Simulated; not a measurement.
# A CdF2/Li2S heterostructure: alignment and tunnelling, part 2 of 5

Is the second crystal in CdF2/Li2S a barrier for electrons, for holes, or both? The lead is CdF2 fluorite(111) and the layer set into it Li2S fluorite(111), on a common net of side 3.96 Å (+2.0 % and -1.9 % against typed lattice constants near PBE's). Layer spacings come from each crystal relaxed along the normal on that net, and the joins take bond lengths estimated from both crystals. The first steps treat the bulk crystals alone. r2SCAN has lattice constants of its own, so the true strain differs.

r2SCAN DFT, plane waves, PAW files (the session's first sound run).

So far. Step 3 (The bulk crystal and its band edges, strain -0.0192 …): The searched edges give 3.82 eV, as on the mesh.

## (4) Relaxing along the normal, strain 0.0201, crystal CdF2 fluorite(111)

System of this step: CdF2. Symmetry: R-3m, No. 166, trigonal system. Conventional cell: a = 3.960 Å, b = 3.960 Å, c = 9.375 Å, α = 90.00°, β = 90.00°, γ = 120.00°. Nearest to F lie 4 Cd at 2.34 to 2.42 Å. Nearest to Cd lie 8 F at 2.34 to 2.42 Å. Farther neighbours and most contacts between anions are not listed.

The crystal is held to the common net and relaxed along the normal.

File input.yaml:

```yaml
crystal:
  lattice:
    - [3.96, 0.0, 0.0]
    - [-1.98, 3.429460599, 0.0]
    - [0.0, 0.0, 9.37524462]
  atoms:
    - { symbol: F, position: [0.0, 0.0, 0.0] }
    - { symbol: Cd, position: [0.3333333333, 0.6666666667, 0.0833333333] }
    - { symbol: F, position: [0.6666666667, 0.3333333333, 0.1666666667] }
    - { symbol: F, position: [0.3333333333, 0.6666666667, 0.3333333333] }
    - { symbol: Cd, position: [0.6666666667, 0.3333333333, 0.4166666667] }
    - { symbol: F, position: [0.0, 0.0, 0.5] }
    - { symbol: F, position: [0.6666666667, 0.3333333333, 0.6666666667] }
    - { symbol: Cd, position: [0.0, 0.0, 0.75] }
    - { symbol: F, position: [0.3333333333, 0.6666666667, 0.8333333333] }
kpoints:
  mp_grid: { grid: [8, 8, 4] }
scf:
  occupations: { method: fixed }
  max_iter: 120
hamiltonian:
  xc: r2scan
output: {}
relax:
  f_tol: 0.01
  max_steps: 40
  cell: { fix: [a, b, angles] }
```

Launch:

```sh
$ dft run input.yaml --threads 4 --pin off --max-ram 10240MiB --backend cpu --events-out ev --progress --plain --runs-dir out
```

Numbers of over 12 decimals in the logs are rounded to 6 here.

Output:

```text
[...]
Crystal: 9 atoms, lattice volume = 127.322 Å³
Basis set: ecut = 500 eV, 3209 PW (Γ), exchange–correlation on 120×120×288 points (64 copies of the dense FFT grid, shifted against one another)
Bands: 62, of which v1, the nominal top of the filled ones, is band 51 counted from 1 (50 counted from 0)
Symmetry: 36 space group operations
[...]
k-points: 35 of 256
[...]
SCF iter   1: F=—  HF=-29667.798668 eV  |F-HF|=—  |Δ(HF+E_count)|=         —  Δρ=1.07e-2  dr2=1.20e-1  dr2_τ=2.12e-1  ethr=1.77e-3  ⟨swp⟩=4.1  Hψ=6381  notcnv=0  defer=287
[...]
SCF iter   6: F=-29667.870272 eV  HF=-29667.870272 eV  |F-HF|=4.27e-8  |Δ(HF+E_count)|=   1.80e-6  Δρ=1.15e-5  dr2=9.61e-8  dr2_τ=1.10e-8  ethr=9.80e-11  ⟨swp⟩=2.5  Hψ=7321  notcnv=0
SCF 1 converged in 6 iterations: F = -29667.870272 eV  dr2 = 9.61e-8
[...]
relax step   1: F+E_penalty+E_count = -29667.87027243 eV  Δ(F+E_penalty+E_count) = +0.000e0 eV  max|allowed force component| = 1.491e-2 eV/Å  Δτ_max = 0.0000 Å  P = -7.457 GPa  Ω = 127.322 Å³  fix = [a, b, alpha, beta, gamma]  reactions: a -7.789, b -7.789 GPa  (6 SCF iters, dr2 threshold 1.00e-7 eV, accepted)
Crystal: 9 atoms, lattice volume = 121.362 Å³
Basis set: ecut = 500 eV, 3075 PW (Γ), exchange–correlation on 120×120×288 points (64 copies of the dense FFT grid, shifted against one another)
[...]
SCF iter   7: F=-29668.007827 eV  HF=-29668.007827 eV  |F-HF|=1.05e-7  |Δ(HF+E_count)|=   2.13e-6  Δρ=1.69e-5  dr2=2.26e-7  dr2_τ=1.67e-8  ethr=8.82e-10  ⟨swp⟩=4.0  Hψ=6676  notcnv=0
SCF 2 converged in 7 iterations: F = -29668.007827 eV  dr2 = 2.26e-7
relax step   2: F+E_penalty+E_count = -29668.00782671 eV  Δ(F+E_penalty+E_count) = -1.376e-1 eV  max|allowed force component| = 1.729e-1 eV/Å  Δτ_max = 0.0599 Å  P = -3.473 GPa  Ω = 121.362 Å³  energy of the carried Pulay correction = +5.816e-3 eV  fix = [a, b, alpha, beta, gamma]  reactions: a -4.329, b -4.329 GPa  (7 SCF iters, dr2 threshold 9.00e-7 eV, accepted)
Crystal: 9 atoms, lattice volume = 120.438 Å³
Basis set: ecut = 500 eV, 3051 PW (Γ), exchange–correlation on 120×120×288 points (64 copies of the dense FFT grid, shifted against one another)
[...]
SCF iter   6: F=-29668.024201 eV  HF=-29668.024201 eV  |F-HF|=2.53e-8  |Δ(HF+E_count)|=   6.00e-7  Δρ=1.43e-5  dr2=2.29e-7  dr2_τ=1.19e-8  ethr=8.82e-10  ⟨swp⟩=4.0  Hψ=6626  notcnv=0
SCF 3 converged in 6 iterations: F = -29668.024201 eV  dr2 = 2.29e-7
relax step   3: F+E_penalty+E_count = -29668.02420142 eV  Δ(F+E_penalty+E_count) = -1.637e-2 eV  max|allowed force component| = 8.649e-3 eV/Å  Δτ_max = 0.0211 Å  P = -2.361 GPa  Ω = 120.438 Å³  energy of the carried Pulay correction = +6.743e-3 eV  fix = [a, b, alpha, beta, gamma]  reactions: a -3.715, b -3.715 GPa  (6 SCF iters, dr2 threshold 9.00e-7 eV, accepted)
[...]
relax step   4: F+E_penalty+E_count = -29668.02430740 eV  Δ(F+E_penalty+E_count) = -1.060e-4 eV  max|allowed force component| = 7.060e-4 eV/Å  Δτ_max = 0.0039 Å  P = -2.640 GPa  Ω = 120.787 Å³  energy of the carried Pulay correction = +6.392e-3 eV  fix = [a, b, alpha, beta, gamma]  reactions: a -3.949, b -3.949 GPa  (5 SCF iters, dr2 threshold 2.99e-7 eV, accepted)
[...]
SCF iter   7: F=-29668.017151 eV  HF=-29668.017151 eV  |F-HF|=1.09e-11  |Δ(HF+E_count)|=  9.09e-11  Δρ=2.98e-8  dr2=7.24e-13  dr2_τ=1.01e-13  ethr=1.00e-12  ⟨swp⟩=3.2  Hψ=5896  notcnv=0
SCF 5 converged in 7 iterations: F = -29668.017151 eV  dr2 = 7.24e-13
relax step   5: F+E_penalty+E_count = -29668.01715074 eV  Δ(F+E_penalty+E_count) = +7.157e-3 eV  max|allowed force component| = 5.182e-4 eV/Å  Δτ_max = 0.0000 Å  P = -2.619 GPa  Ω = 120.787 Å³  fix = [a, b, alpha, beta, gamma]  reactions: a -3.931, b -3.931 GPa  stress off target by 4.46e-3 GPa on what of the cell is left free  SCF on the basis re-selected at this cell (its energy is not comparable with the rows above)  (7 SCF iters)
[...]
SCF converged after 7 iterations
Free energy (F): -29668.017151 eV
[...]
Internal energy: -29668.017151 eV  (E = F + TS)
E sigma→0 (E₀):  -29668.017151 eV
Fermi energy:    5.444008 eV
[...]
--- Forces (eV/Å), atoms counted from 1 ---
  atom   1  F     -0.00000000    -0.00000000    -0.00051820
  atom   2  Cd    -0.00000000     0.00000000    -0.00000000
  atom   3  F      0.00000000     0.00000000     0.00051820
  atom   4  F      0.00000000    -0.00000000    -0.00051820
  atom   5  Cd     0.00000000    -0.00000000     0.00000000
  atom   6  F     -0.00000000     0.00000000     0.00051820
  atom   7  F     -0.00000000    -0.00000000    -0.00051820
  atom   8  Cd     0.00000000     0.00000000     0.00000000
  atom   9  F     -0.00000000     0.00000000     0.00051820
  max |Σ_I F_I| component: 1.39e-17 eV/Å
--- Stress (GPa, compression-positive) ---
       -3.931186      -0.000000      -0.000000
        0.000000      -3.931186       0.000000
        0.000000       0.000000       0.004463
  P = ⅓ Tr σ = -2.6193 GPa (-26.193 kbar)
--- Relaxed structure (4 steps of the walk, 4 accepted, 1 SCFs on fresh bases) ---
[...]
cell:  # Å, volume = 120.7869 Å³
    - [3.960000, 0, 0]
    - [-1.980000, 3.429461, 0]
    - [0, 0, 8.894033]
  atoms:
    - { symbol: F, position: [0, 0, 0.00372725] }
    - { symbol: Cd, position: [0.333333, 0.666667, 0.083333] }
    - { symbol: F, position: [0.666667, 0.333333, 0.162939] }
    - { symbol: F, position: [0.333333, 0.666667, 0.337061] }
    - { symbol: Cd, position: [0.666667, 0.333333, 0.416667] }
    - { symbol: F, position: [0, 0, 0.496273] }
    - { symbol: F, position: [0.666667, 0.333333, 0.670394] }
    - { symbol: Cd, position: [0, 0, 0.75] }
    - { symbol: F, position: [0.333333, 0.666667, 0.829606] }
```

Elapsed: 15 s, on 4 threads of Intel Xeon 6975P-C (Granite Rapids), shared host; peak memory 0.93 GiB.

Step by step:

```tsv
step	energy less that of the first step (eV)	largest force component (eV/Å)	pressure (GPa)	volume (Å³)
1	0.0000	0.0149	-7.46	127.32
2	-0.1376	0.1729	-3.47	121.36
3	-0.1539	0.0086	-2.36	120.44
4	-0.1540	0.0007	-2.64	120.79
5*	-0.1469	0.0005	-2.62	120.79
```

Relaxation steps marked * repeat the geometry before them on a plane-wave basis chosen anew for their cell, so energy and pressure can jump there.

Forces are held to the 36 operations that the run works with; a distortion that breaks them can't arise in this run.

```tsv
conventional cell, symmetrised	before	after	change
a (Å)	3.960	3.960	+0.0 %
b (Å)	3.960	3.960	+0.0 %
c (Å)	9.375	8.894	-5.1 %
volume (Å³/atom)	14.15	13.42	-5.1 %
```

The atoms that moved most (Å, as changes of fractional coordinates times the final cell):

```tsv
atom	dx	dy	dz	length
F4	0.000	0.000	0.033	0.033
F6	0.000	0.000	-0.033	0.033
F7	0.000	0.000	0.033	0.033
F9	0.000	0.000	-0.033	0.033
F1	0.000	0.000	0.033	0.033
F3	0.000	0.000	-0.033	0.033
```

The relaxed structure:

```cif
data_structure
_symmetry_space_group_name_H-M 'P 1'
_symmetry_Int_Tables_number 1
_cell_length_a 3.9600
_cell_length_b 3.9600
_cell_length_c 8.8940
_cell_angle_alpha 90.000
_cell_angle_beta 90.000
_cell_angle_gamma 120.000
_cell_volume 120.79
loop_
_atom_site_label
_atom_site_type_symbol
_atom_site_fract_x
_atom_site_fract_y
_atom_site_fract_z
_atom_site_occupancy
F1 F 0.00000 0.00000 0.00373 1
Cd2 Cd 0.33333 0.66667 0.08333 1
F3 F 0.66667 0.33333 0.16294 1
F4 F 0.33333 0.66667 0.33706 1
Cd5 Cd 0.66667 0.33333 0.41667 1
F6 F 0.00000 0.00000 0.49627 1
F7 F 0.66667 0.33333 0.67039 1
Cd8 Cd 0.00000 0.00000 0.75000 1
F9 F 0.33333 0.66667 0.82961 1
```

Numbers from this step:

```yaml
free_energy: -29668.0172 eV
fermi_energy: 5.444 eV
pressure: -2.619 GPa
```

The relaxation ends with a largest force component of 5.2e-4 eV/Å.

## (5) The bulk crystal and its band edges, strain 0.0201, crystal CdF2 fluorite(111)

The band edges of the next crystal.

File input.yaml:

```yaml
crystal:
  lattice:
    - [3.96, 0.0, 0.0]
    - [-1.98, 3.429460599, 0.0]
    - [0.0, 0.0, 8.8940331994]
  atoms:
    - { symbol: F, position: [0.0, 0.0, 0.0037272498] }
    - { symbol: Cd, position: [0.3333333333, 0.6666666667, 0.0833333333] }
    - { symbol: F, position: [0.6666666667, 0.3333333333, 0.1629394168] }
    - { symbol: F, position: [0.3333333333, 0.6666666667, 0.3370605832] }
    - { symbol: Cd, position: [0.6666666667, 0.3333333333, 0.4166666667] }
    - { symbol: F, position: [0.0, 0.0, 0.4962727502] }
    - { symbol: F, position: [0.6666666667, 0.3333333333, 0.6703939165] }
    - { symbol: Cd, position: [0.0, 0.0, 0.75] }
    - { symbol: F, position: [0.3333333333, 0.6666666667, 0.8296060835] }
kpoints:
  mp_grid: { grid: [8, 8, 4] }
  band_path: { path: [VBM, CBM], npoints: 24 }
scf:
  occupations: { method: fixed }
  max_iter: 120
hamiltonian:
  xc: r2scan
output:
  eigenvalues: true
checkpoint:
  write: CdF2.run
  compress: false
  write_wavefunctions: false
```

Output:

```text
[...]
Crystal: 9 atoms, lattice volume = 120.787 Å³
Basis set: ecut = 500 eV, 3075 PW (Γ), exchange–correlation on 120×120×288 points (64 copies of the dense FFT grid, shifted against one another)
Bands: 62, of which v1, the nominal top of the filled ones, is band 51 counted from 1 (50 counted from 0)
Symmetry: 36 space group operations
[...]
k-points: 35 of 256
[...]
SCF iter   1: F=—  HF=-29667.935663 eV  |F-HF|=—  |Δ(HF+E_count)|=         —  Δρ=1.08e-2  dr2=1.11e-1  dr2_τ=2.23e-1  ethr=1.77e-3  ⟨swp⟩=4.3  Hψ=6552  notcnv=0  defer=284
[...]
SCF iter   6: F=-29668.017151 eV  HF=-29668.017151 eV  |F-HF|=4.54e-8  |Δ(HF+E_count)|=   2.90e-6  Δρ=1.19e-5  dr2=9.84e-8  dr2_τ=1.31e-8  ethr=9.80e-11  ⟨swp⟩=7.9  Hψ=8541  notcnv=0
SCF 1 converged in 6 iterations: F = -29668.017151 eV  dr2 = 9.84e-8
[...]
SCF converged after 6 iterations
Free energy (F): -29668.017151 eV
[...]
Internal energy: -29668.017151 eV  (E = F + TS)
E sigma→0 (E₀):  -29668.017151 eV
Fermi energy:    5.443860 eV
[...]
--- Band table (eV; the first three rows and the last of 35) ---
  k-point 0: bands = [... 47 lower, 4.8143, 4.8143, 4.8143, 5.0782, 9.1427, 12.2072, 12.2072, 16.4544, ... 7 higher]
  k-point 1: bands = [... 47 lower, 4.7981, 4.8262, 4.8262, 5.0158, 9.4296, 11.1602, 13.1370, 15.7621, ... 7 higher]
  k-point 2: bands = [... 47 lower, 4.7838, 4.7838, 4.8305, 4.8305, 10.1734, 10.1734, 13.5919, 15.4096, ... 7 higher]
  k-point 34: bands = [... 47 lower, 4.9658, 5.2478, 5.3881, 5.3881, 13.5024, 13.7953, 13.7953, 15.6113, ... 7 higher]
```

Wall time 12 s (4 threads); peak memory 0.88 GiB.

This step gave:

- gap on the k-mesh: 3.699 eV
- gap on path: 3.697 eV, by band count; negative where bands overlap
- edge places on path: 0, 0.8987 1/A along the path

The electronic bands at the labelled points (eV, zero at the Fermi level (highest filled level under fixed occupations); v1 is the highest filled band, c1 the lowest empty one):

```tsv
point	v4	v3	v2	v1	c1	c2	c3
VBM	-0.50	-0.18	-0.18	0.00	7.70	7.70	8.70
halfway	-0.52	-0.33	-0.31	-0.28	5.19	6.50	8.14
CBM	-0.63	-0.63	-0.63	-0.37	3.70	6.76	6.76
```

The searched edges give 3.70 eV, against 3.70 eV on the mesh.

(Part 2 of 5 ends here.)

[Logs are printed without paths, hosts, clocks, repeated set-up lines and the standing remarks that a program may print on its own settings, such as how far it seeks lower states.]

[Hosts, paths, dates, database ids (printed as entryN), source tags and the programs' standing remarks are cut or masked in the printed files.]
